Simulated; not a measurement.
# Barriers and T(E) in SiC/AlN/Hf, part 2 of 3

Is SiC/AlN/Hf a contact for electrons or for holes? The semiconductor is SiC zinc blende(111), undoped, with its far face capped by hydrogen, and the metal is Hf hcp(0001), with AlN zinc blende(111) between them (whole bilayers). After relaxation the nearest pair at the metal is Hf–Al at 3.23 Å, at a slant. The common net has a side of 3.104 Å, which strains the semiconductor by +0.2 %, the layer between by -0.2 % and the metal by -3.0 %, against typed lattice constants near PBE's. The first steps treat the bulk crystals alone.

PBE DFT, plane waves, PAW files (the session's first sound run).

So far, channels of the lower lead: step 5 (the contact's transmission, atomic planes in the barrier 4 …) 0.0278.

## (6) T(E) from the semiconductor into the metal, atomic planes in the barrier 6, gap between the electrodes 10.35 Å

System of this step: SiC/AlN/Hf. The cell holds 33 atoms: 7 C, 7 Si, 3 N, 3 Al, 12 Hf and 1 H. Its edges and angles: a = 3.104 Å, b = 3.104 Å, c = 69.681 Å, α = 90.0°, β = 90.0°, γ = 120.0°. Regions: left electrode, 14 atoms (7 C and 7 Si); barrier, 6 atoms (3 N and 3 Al); right electrode, 12 atoms (12 Hf). Vacuum lies along c.

A thicker layer between them.

input.yaml

```yaml
crystal:
  lattice:
    - [3.104, 0.0, 0.0]
    - [-1.552, 2.6881428533, 0.0]
    - [0.0, 0.0, 69.6806281447]
  atoms:
    - { symbol: C, position: [0.66666667, 0.33333333, 0.1162446467] }
    - { symbol: Si, position: [0.0, 0.0, 0.1252945209] }
    - { symbol: C, position: [0.0, 0.0, 0.1525170987] }
    - { symbol: Si, position: [0.33333333, 0.66666667, 0.1615669729] }
    - { symbol: C, position: [0.33333333, 0.66666667, 0.1887895507] }
    - { symbol: Si, position: [0.66666667, 0.33333333, 0.1978394249] }
    - { symbol: C, position: [0.66666667, 0.33333333, 0.2250620027] }
    - { symbol: Si, position: [0.0, 0.0, 0.234111877] }
    - { symbol: C, position: [0.0, 0.0, 0.2613344547] }
    - { symbol: Si, position: [0.33333333, 0.66666667, 0.270384329] }
    - { symbol: C, position: [0.33333333, 0.66666667, 0.2976069067] }
    - { symbol: Si, position: [0.66666667, 0.33333333, 0.306656781] }
    - { symbol: C, position: [0.66666667, 0.33333333, 0.334064883] }
    - { symbol: Si, position: [0.0, 0.0, 0.3426091554] }
    - { symbol: "N", position: [0.0, 0.0, 0.36845966] }
    - { symbol: Al, position: [0.33333333, 0.66666667, 0.3784111856] }
    - { symbol: "N", position: [0.33333333, 0.66666667, 0.4050770173] }
    - { symbol: Al, position: [0.66666667, 0.33333333, 0.4150744294] }
    - { symbol: "N", position: [0.66666667, 0.33333333, 0.4418315635] }
    - { symbol: Al, position: [0.0, 0.0, 0.4524521626] }
    - { symbol: Hf, position: [0.33333333, 0.66666667, 0.49109472] }
    - { symbol: Hf, position: [0.66666667, 0.33333333, 0.5268383206] }
    - { symbol: Hf, position: [0.33333333, 0.66666667, 0.5643712829] }
    - { symbol: Hf, position: [0.66666667, 0.33333333, 0.6016124363] }
    - { symbol: Hf, position: [0.33333333, 0.66666667, 0.6388535897] }
    - { symbol: Hf, position: [0.66666667, 0.33333333, 0.6760947431] }
    - { symbol: Hf, position: [0.33333333, 0.66666667, 0.7133358964] }
    - { symbol: Hf, position: [0.66666667, 0.33333333, 0.7505770498] }
    - { symbol: Hf, position: [0.33333333, 0.66666667, 0.7878182032] }
    - { symbol: Hf, position: [0.66666667, 0.33333333, 0.8250593566] }
    - { symbol: Hf, position: [0.33333333, 0.66666667, 0.86230051] }
    - { symbol: Hf, position: [0.66666667, 0.33333333, 0.8995416634] }
    - { symbol: H, position: [0.66666667, 0.33333333, 0.1004583366] }
kpoints:
  mp_grid: { grid: [12, 12, 1] }
scf:
  occupations: { method: fermi_dirac, width: 0.1 }
  max_iter: 150
hamiltonian:
  xc: pbe
efield:
  axis: 3
  dipole_correction: true
output:
  transmission:
    kmesh: [18, 18]
    e_range: [-2.5, 2.5]
    de: 0.05
    leads: [[5, 7], [26, 28]]
  dos: { projected: true, e_range: [-6, 5], de: 0.05 }
  write_potential: true
  write_density: true
  volumetric_format: npy
```

Started as:

```
> dft run input.yaml --threads 4 --pin off --max-ram 16384MiB --backend cpu --events-out ev --progress --plain --runs-dir out
```

The job ended after 6.3 min (4 threads of Arm Neoverse V1, shared host; peak memory 4.6 GiB).

Numbers from this step:

```
free energy                      : -197653.1226 eV
Fermi energy                     : 12.42 eV
potential step in the lower lead : 115 meV
```

One spin. Transmission, zone mean against energy, zero at the Fermi level:

energy (eV), transmission, zone mean and a bar:
```
    -2.50      0.001 
    -2.35      0.001 
    -2.25      0.000 
    -2.10      0.000 
    -1.95      0.000 
    -1.80      0.000 
    -1.70      0.000 
    -1.55      0.000 
    -1.40      0.000 
    -1.30      0.000 
    -1.15      0.000 
    -1.00      0.000 
    -0.90      0.000 
    -0.75      0.000 
    -0.60      0.000 
    -0.45      0.000 
    -0.35      0.000 
    -0.20      0.000 
    -0.05      0.000 
     0.00      0.000 
     0.05      0.000 
     0.20      0.000 
     0.35      0.000 
     0.45      0.000 
     0.60      0.010 ##
     0.75      0.037 ########
     0.90      0.071 ###############
     1.00      0.146 ##############################
     1.15      0.093 ###################
     1.30      0.047 ##########
     1.35      0.068 ##############
     1.40      0.065 #############
     1.55      0.044 #########
     1.70      0.044 #########
     1.80      0.049 ##########
     1.95      0.053 ###########
     2.10      0.055 ###########
     2.25      0.057 ############
     2.35      0.090 ###################
     2.50      0.055 ###########
```

One spin. Table of open channels, zone mean by energy, zero at the Fermi level:

| energy (eV) | lower lead | upper lead |
| --- | --- | --- |
| -2.400 | 0.824 | 0.593 |
| -2.200 | 0.620 | 0.676 |
| -2.000 | 0.435 | 0.552 |
| -1.800 | 0.287 | 0.552 |
| -1.600 | 0.102 | 0.528 |
| -1.400 | 0 | 0.719 |
| -1.200 | 0 | 1.12 |
| -1.000 | 0 | 1.27 |
| -0.800 | 0 | 1.23 |
| -0.600 | 0 | 1.01 |
| -0.400 | 0 | 0.426 |
| -0.200 | 0 | 0.451 |
| 0.000 | 0.0278 | 0.648 |
| 0.200 | 0.0648 | 0.981 |
| 0.400 | 0.120 | 1.30 |
| 0.600 | 0.176 | 1.34 |
| 0.800 | 0.213 | 1.20 |
| 1.000 | 0.306 | 1.06 |
| 1.200 | 0.343 | 0.713 |
| 1.400 | 0.361 | 0.784 |
| 1.600 | 0.472 | 0.867 |
| 1.800 | 0.565 | 0.997 |
| 2.000 | 0.602 | 0.929 |
| 2.200 | 0.639 | 1.15 |
| 2.400 | 0.843 | 1.16 |

Projected DOS an atom over height of the atomic layer and energy from the Fermi level. Layers: H C Si C Si C Si C Si C Si C Si C Si N Al N Al N Al Hf Hf Hf Hf Hf Hf Hf Hf Hf Hf Hf Hf; projections on atoms miss part of the total, and the computed bands can run out at the top of the range; a column is the mean of 3 neighbouring layers, the last of those left over.

Ten even steps from '0' (0.00 states/eV) to '9' (1.55 states/eV), each cell a mean:
```
10000002222
00001013333
12212124335
11222114445
10011103445
00111105556
00001007666
00000017776
00000009999
00000007888
00000004337
00000008998
00000017777
00000005444
12110004555
24231025445
23242134444
24343323332
23332541111
13333421111
22232520000
22222310000
```
Columns: height of the atomic layer (Å) from 7.94 to 60.1 (not evenly spaced); rows upwards: energy from the Fermi level (eV) from -6 to 5.

The semiconductor's channels close between -1.55 and -0.10 eV. In the worse lead the potential repeats within 115 meV, which the program flags as too much for a lead, so a field runs through the lead, as a polar stacking gives, or the lead is short. At one or more of this run's solves the program warned of density in the dipole ramp over its bound, where dipole, forces and levels can be off.

## (7) T(E) from the semiconductor into the metal, atomic planes in the barrier 8, gap between the electrodes 12.91 Å

System of this step: SiC/AlN/Hf. The cell holds 35 atoms: 7 C, 7 Si, 4 N, 4 Al, 12 Hf and 1 H. Its edges and angles: a = 3.104 Å, b = 3.104 Å, c = 72.242 Å, α = 90.0°, β = 90.0°, γ = 120.0°. Regions: left electrode, 14 atoms (7 C and 7 Si); barrier, 8 atoms (4 N and 4 Al); right electrode, 12 atoms (12 Hf). Vacuum lies along c.

input.yaml

```yaml
crystal:
  lattice:
    - [3.104, 0.0, 0.0]
    - [-1.552, 2.6881428533, 0.0]
    - [0.0, 0.0, 72.2417080112]
  atoms:
    - { symbol: C, position: [0.66666667, 0.33333333, 0.1121235948] }
    - { symbol: Si, position: [0.0, 0.0, 0.1208526371] }
    - { symbol: C, position: [0.0, 0.0, 0.1471101325] }
    - { symbol: Si, position: [0.33333333, 0.66666667, 0.1558391748] }
    - { symbol: C, position: [0.33333333, 0.66666667, 0.1820966702] }
    - { symbol: Si, position: [0.66666667, 0.33333333, 0.1908257125] }
    - { symbol: C, position: [0.66666667, 0.33333333, 0.2170832079] }
    - { symbol: Si, position: [0.0, 0.0, 0.2258122502] }
    - { symbol: C, position: [0.0, 0.0, 0.2520697456] }
    - { symbol: Si, position: [0.33333333, 0.66666667, 0.2607987879] }
    - { symbol: C, position: [0.33333333, 0.66666667, 0.2870562833] }
    - { symbol: Si, position: [0.66666667, 0.33333333, 0.2957853256] }
    - { symbol: C, position: [0.66666667, 0.33333333, 0.3222217681] }
    - { symbol: Si, position: [0.0, 0.0, 0.3304631329] }
    - { symbol: "N", position: [0.0, 0.0, 0.3553971973] }
    - { symbol: Al, position: [0.33333333, 0.66666667, 0.3649959259] }
    - { symbol: "N", position: [0.33333333, 0.66666667, 0.3907164129] }
    - { symbol: Al, position: [0.66666667, 0.33333333, 0.4003594013] }
    - { symbol: "N", position: [0.66666667, 0.33333333, 0.4261679538] }
    - { symbol: Al, position: [0.0, 0.0, 0.4358109422] }
    - { symbol: "N", position: [0.0, 0.0, 0.4616194947] }
    - { symbol: Al, position: [0.33333333, 0.66666667, 0.4718635772] }
    - { symbol: Hf, position: [0.66666667, 0.33333333, 0.5091361963] }
    - { symbol: Hf, position: [0.0, 0.0, 0.5436126313] }
    - { symbol: Hf, position: [0.66666667, 0.33333333, 0.5798149922] }
    - { symbol: Hf, position: [0.0, 0.0, 0.6157358893] }
    - { symbol: Hf, position: [0.66666667, 0.33333333, 0.6516567864] }
    - { symbol: Hf, position: [0.0, 0.0, 0.6875776835] }
    - { symbol: Hf, position: [0.66666667, 0.33333333, 0.7234985806] }
    - { symbol: Hf, position: [0.0, 0.0, 0.7594194777] }
    - { symbol: Hf, position: [0.66666667, 0.33333333, 0.7953403749] }
    - { symbol: Hf, position: [0.0, 0.0, 0.831261272] }
    - { symbol: Hf, position: [0.66666667, 0.33333333, 0.8671821691] }
    - { symbol: Hf, position: [0.0, 0.0, 0.9031030662] }
    - { symbol: H, position: [0.66666667, 0.33333333, 0.0968969338] }
kpoints:
  mp_grid: { grid: [12, 12, 1] }
scf:
  occupations: { method: fermi_dirac, width: 0.1 }
  max_iter: 150
hamiltonian:
  xc: pbe
efield:
  axis: 3
  dipole_correction: true
output:
  transmission:
    kmesh: [18, 18]
    e_range: [-2.5, 2.5]
    de: 0.05
    leads: [[5, 7], [28, 30]]
  dos: { projected: true, e_range: [-6, 5], de: 0.05 }
  write_potential: true
  write_density: true
  volumetric_format: npy
```

Run time: 7.6 min. Hardware: 4 threads; peak memory 4.8 GiB.

The semiconductor's channels close between -1.55 and -0.10 eV. In the worse lead the potential repeats within 114 meV, which the program flags as too much for a lead, so a field runs through the lead, as a polar stacking gives, or the lead is short. At one or more of this run's solves the program warned of density in the dipole ramp over its bound, where dipole, forces and levels can be off.

## (8) Side by side

Times are for 4 threads of Arm Neoverse V1, shared host. Results by setting:

| no. | gap between the electrodes (Å) | potential step in the lower lead (meV) | time | memory (GiB) |
| --- | --- | --- | --- | --- |
| 1 | 7.79 | 111 | 5.8 min | 4.3 |
| 2 | 10.35 | 115 | 6.3 min | 4.6 |
| 3 | 12.91 | 114.4 | 7.6 min | 4.8 |

The runs together. Table of transmission, zone mean by energy, zero at the Fermi level:

| energy (eV) | 7.79 | 10.35 | 12.91 |
| --- | --- | --- | --- |
| -2.50 | 0.00877 | 0.00125 | 2.3e-4 |
| -2.35 | 0.00501 | 7.1e-4 | 1.2e-4 |
| -2.15 | 7.0e-4 | 6.9e-5 | 8.7e-6 |
| -2.00 | 2.6e-4 | 2.6e-5 | 3.2e-6 |
| -1.80 | 0 | 0 | 0 |
| -1.65 | 0 | 0 | 0 |
| -1.45 | 0 | 0 | 0 |
| -1.30 | 0 | 0 | 0 |
| -1.10 | 0 | 0 | 0 |
| -0.95 | 0 | 0 | 0 |
| -0.80 | 0 | 0 | 0 |
| -0.60 | 0 | 0 | 0 |
| -0.45 | 0 | 0 | 0 |
| -0.25 | 0 | 0 | 0 |
| -0.10 | 0 | 0 | 0 |
| 0.00 | 0 | 0 | 0 |
| 0.10 | 0 | 0 | 0 |
| 0.25 | 0 | 0 | 0 |
| 0.45 | 0 | 0 | 0 |
| 0.60 | 0.0214 | 0.0104 | 0.00362 |
| 0.80 | 0.0560 | 0.0308 | 0.0182 |
| 0.95 | 0.147 | 0.0998 | 0.0751 |
| 1.00 | 0.185 | 0.146 | 0.113 |
| 1.10 | 0.144 | 0.103 | 0.0967 |
| 1.30 | 0.0574 | 0.0474 | 0.0545 |
| 1.40 | 0.0821 | 0.0654 | 0.0761 |
| 1.45 | 0.0652 | 0.0500 | 0.0627 |
| 1.55 | 0.0717 | 0.0435 | 0.0438 |
| 1.65 | 0.0709 | 0.0412 | 0.0422 |
| 1.80 | 0.0650 | 0.0492 | 0.0515 |
| 1.85 | 0.0812 | 0.0512 | 0.0531 |
| 2.00 | 0.0524 | 0.0534 | 0.0521 |
| 2.15 | 0.0427 | 0.0558 | 0.0456 |
| 2.35 | 0.0504 | 0.0903 | 0.0328 |
| 2.50 | 0.0565 | 0.0550 | 0.0242 |

## (9) The first cell with another functional

This step: LDA DFT, plane waves, PAW files; ballistic transmission by layer matching between semi-infinite leads.

System of this step: SiC/AlN/Hf. The cell holds 31 atoms: 7 C, 7 Si, 2 N, 2 Al, 12 Hf and 1 H. Its edges and angles: a = 3.104 Å, b = 3.104 Å, c = 67.120 Å, α = 90.0°, β = 90.0°, γ = 120.0°. Regions: left electrode, 14 atoms (7 C and 7 Si); barrier, 4 atoms (2 N and 2 Al); right electrode, 12 atoms (12 Hf). Vacuum lies along c.

The first cell is run again with another functional of like gap, which tests the alignment more than the gap.

input.yaml

```yaml
crystal:
  lattice:
    - [3.104, 0.0, 0.0]
    - [-1.552, 2.6881428533, 0.0]
    - [0.0, 0.0, 67.1195482783]
  atoms:
    - { symbol: C, position: [0.66666667, 0.33333333, 0.1206801924] }
    - { symbol: Si, position: [0.0, 0.0, 0.1300753826] }
    - { symbol: C, position: [0.0, 0.0, 0.158336692] }
    - { symbol: Si, position: [0.33333333, 0.66666667, 0.1677318821] }
    - { symbol: C, position: [0.33333333, 0.66666667, 0.1959931915] }
    - { symbol: Si, position: [0.66666667, 0.33333333, 0.2053883817] }
    - { symbol: C, position: [0.66666667, 0.33333333, 0.2336496911] }
    - { symbol: Si, position: [0.0, 0.0, 0.2430448813] }
    - { symbol: C, position: [0.0, 0.0, 0.2713061907] }
    - { symbol: Si, position: [0.33333333, 0.66666667, 0.2807013808] }
    - { symbol: C, position: [0.33333333, 0.66666667, 0.3089626902] }
    - { symbol: Si, position: [0.66666667, 0.33333333, 0.3183578804] }
    - { symbol: C, position: [0.66666667, 0.33333333, 0.346811793] }
    - { symbol: Si, position: [0.0, 0.0, 0.3556820891] }
    - { symbol: "N", position: [0.0, 0.0, 0.3825189712] }
    - { symbol: Al, position: [0.33333333, 0.66666667, 0.392850217] }
    - { symbol: "N", position: [0.33333333, 0.66666667, 0.4205335366] }
    - { symbol: Al, position: [0.66666667, 0.33333333, 0.4315593858] }
    - { symbol: Hf, position: [0.0, 0.0, 0.4716764268] }
    - { symbol: Hf, position: [0.33333333, 0.66666667, 0.5087838956] }
    - { symbol: Hf, position: [0.0, 0.0, 0.5477490027] }
    - { symbol: Hf, position: [0.33333333, 0.66666667, 0.5864111664] }
    - { symbol: Hf, position: [0.0, 0.0, 0.6250733301] }
    - { symbol: Hf, position: [0.33333333, 0.66666667, 0.6637354937] }
    - { symbol: Hf, position: [0.0, 0.0, 0.7023976574] }
    - { symbol: Hf, position: [0.33333333, 0.66666667, 0.741059821] }
    - { symbol: Hf, position: [0.0, 0.0, 0.7797219847] }
    - { symbol: Hf, position: [0.33333333, 0.66666667, 0.8183841484] }
    - { symbol: Hf, position: [0.0, 0.0, 0.857046312] }
    - { symbol: Hf, position: [0.33333333, 0.66666667, 0.8957084757] }
    - { symbol: H, position: [0.66666667, 0.33333333, 0.1042915243] }
kpoints:
  mp_grid: { grid: [12, 12, 1] }
scf:
  occupations: { method: fermi_dirac, width: 0.1 }
  max_iter: 150
hamiltonian:
  xc: lda
efield:
  axis: 3
  dipole_correction: true
output:
  transmission:
    kmesh: [18, 18]
    e_range: [-2.5, 2.5]
    de: 0.05
    leads: [[5, 7], [24, 26]]
  dos: { projected: true, e_range: [-6, 5], de: 0.05 }
  write_potential: true
  write_density: true
  volumetric_format: npy
```

Elapsed: 5.8 min, on 4 threads; peak memory 4.3 GiB.

Numbers from this step:

```yaml
free_energy: -193480.7033 eV
fermi_energy: 12.22 eV
channels_of_the_upper_lead: 0.6667
potential_step_in_the_lower_lead: 110.8 meV
potential_step_in_the_upper_lead: 7.4 meV
```

One spin. The transmission, zone mean by energy, zero at the Fermi level:

| energy (eV) | transmission, zone mean |
| --- | --- |
| -2.400 | 0.00735 |
| -2.200 | 0.00117 |
| -2.000 | 3.4e-4 |
| -1.800 | 0 |
| -1.600 | 0 |
| -1.400 | 0 |
| -1.200 | 0 |
| -1.000 | 0 |
| -0.800 | 0 |
| -0.600 | 0 |
| -0.400 | 0 |
| -0.200 | 0 |
| 0.000 | 0 |
| 0.200 | 0 |
| 0.400 | 0 |
| 0.600 | 0.0237 |
| 0.800 | 0.0571 |
| 1.000 | 0.185 |
| 1.200 | 0.107 |
| 1.400 | 0.0993 |
| 1.500 | 0.112 |
| 1.600 | 0.0681 |
| 1.700 | 0.0893 |
| 1.800 | 0.0798 |
| 2.000 | 0.0574 |
| 2.200 | 0.0444 |
| 2.400 | 0.0861 |

One spin. Table of open channels, zone mean by energy, zero at the Fermi level:

| energy (eV) | lower lead | upper lead |
| --- | --- | --- |
| -2.400 | 0.917 | 0.593 |
| -2.200 | 0.657 | 0.602 |
| -2.000 | 0.472 | 0.552 |
| -1.800 | 0.306 | 0.552 |
| -1.600 | 0.157 | 0.528 |
| -1.400 | 0 | 0.756 |
| -1.200 | 0 | 1.12 |
| -1.000 | 0 | 1.25 |
| -0.800 | 0 | 1.27 |
| -0.600 | 0 | 0.991 |
| -0.400 | 0 | 0.426 |
| -0.200 | 0 | 0.469 |
| 0.000 | 0.0278 | 0.667 |
| 0.200 | 0.0648 | 1.09 |
| 0.400 | 0.120 | 1.23 |
| 0.600 | 0.176 | 1.23 |
| 0.800 | 0.213 | 1.12 |
| 1.000 | 0.306 | 0.972 |
| 1.200 | 0.343 | 0.864 |
| 1.400 | 0.361 | 0.747 |
| 1.600 | 0.472 | 0.886 |
| 1.800 | 0.565 | 0.960 |
| 2.000 | 0.602 | 1.11 |
| 2.200 | 0.713 | 1.11 |
| 2.400 | 0.861 | 1.03 |

Projected DOS an atom over height of the atomic layer and energy from the Fermi level. Layers: H C Si C Si C Si C Si C Si C Si C Si N Al N Al Hf Hf Hf Hf Hf Hf Hf Hf Hf Hf Hf Hf; projections on atoms miss part of the total, and the computed bands can run out at the top of the range; a column is the mean of 2 neighbouring layers, the last of those left over.

Ten even steps from '0' (0.00 states/eV) to '9' (1.96 states/eV), each cell a mean:
```
0100000001112121
0000000001222222
1111112112222235
0111111112333336
0000011112333335
0000000002333345
0000000003655554
0000000004666655
0000000004777778
0000000003677769
0000000001333338
0000000003677775
0000000003555566
0000000003433332
1111110001444443
1222221012433343
1222222132333332
1322223121233321
1322223331111111
1222222331111110
1121222320000000
2111112210000000
```
Columns: height of the atomic layer (Å) from 7.55 to 60.1 (not evenly spaced); rows upwards: energy from the Fermi level (eV) from -6 to 5.

The semiconductor's channels close between -1.50 and -0.10 eV. In the worse lead the potential repeats within 111 meV, which the program flags as too much for a lead, so a field runs through the lead, as a polar stacking gives, or the lead is short. At one or more of this run's solves the program warned of density in the dipole ramp over its bound, where dipole, forces and levels can be off.

(Part 2 of 3 ends here.)

[Logs are printed without paths, hosts, clocks, repeated set-up lines and the standing remarks that a program may print on its own settings, such as how far it seeks lower states.]

[Hosts, paths, dates, database ids (printed as entryN), source tags and the programs' standing remarks are cut or masked in the printed files.]
